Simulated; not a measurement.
# Bi2Te3 quintuple layer bilayer, AA: dipole of the cell against applied field, fitted and tested on a withheld row

System: Bi2Te3 quintuple layer bilayer, AA, 6 Te and 4 Bi in the cell. Cell as run: a = 4.353, b = 4.353, c = 36.107 Å, angles 90.0, 90.0, 120.0°, 10 atoms. From the study “Bi2Te3 quintuple layer bilayer (AA) in a perpendicular field”.

Method: plane-wave DFT, PBE-D3(BJ), built-in PAW; response to a field along the normal, atoms held. Semilocal functionals give gaps that are too small, and excitons are not included. The field series itself is without spin-orbit coupling.

The table, with one value held back:

```csv
applied field (V/Å),dipole of the cell (e·Å)
-0.05,-0.0905
0,0.0000
0.05,0.0905
0.1,0.1811
0.2,?
0.3,0.5434
```

Q: What dipole of the cell should the row at applied field = 0.2 V/Å hold? Fit a suitable law to the other rows.

**Law.** In a weak field the induced dipole is proportional to the field, so the points should lie on a straight line whose intercept is the permanent dipole. In symbols, p = c0 + c1 F, with dipole of the cell in e·Å.

**Fit.** Least squares on 5 rows: the means are 0.08 for F and 0.1449 for the value; the sums about the means are Sxx = 0.073 and Sxy = 0.13222. So c1 = Sxy/Sxx = 1.81123 and c0 = 0.1449 − c1 × 0.08 = 1.3699e-6.

```csv
applied field (V/Å),computed,fit,computed − fit
-0.05,-0.0905,-0.09056,0.00006
0,0.0000,0.00000,0.00000
0.05,0.0905,0.09056,-0.00006
0.1,0.1811,0.18112,-0.00002
0.3,0.5434,0.54337,0.00003
```

The slope, 1.81 e Å²/V, is the response of the cell; times 14.40 eV Å it is a polarisability volume α of 26.1 Å³. Over the cell's area of 16.41 Å², 4πα/A = 20 Å, which in a slab model is d (1 − 1/ε).

**Prediction.** At applied field = 0.2 V/Å the law predicts 0.36225 e·Å. The computed value is 0.3622 e·Å, within one unit of its last digit of the prediction. The row lies between fitted rows, so this is an interpolation. The miss is of the size of the rounding of the printed values.

Wall times in the study that this comes from, which may hold more runs than are used here (PBE-D3(BJ), Bi2Te3, 10 atoms, k-mesh 12×12×1, cutoff 420 eV), all on 8 threads of Arm Neoverse V2, shared host:

| run | runs | wall time |
| --- | --- | --- |
| SCF, bands and DOS | 2 | 57 to 62 s each |
| SCF and bands | 4 | 53 to 56 s each |

[Logs are printed without paths, hosts, clocks, repeated set-up lines and the standing remarks that a program may print on its own settings, such as how far it seeks lower states.]

[Hosts, paths, dates, database ids (printed as entryN), source tags and the programs' standing remarks are cut or masked in the printed files.]

[Maps of the electrostatic potential energy from the program leave out the sawtooth potential of an applied field or a dipole correction, so their vacuum need not be flat; planar profiles and work functions include it.]
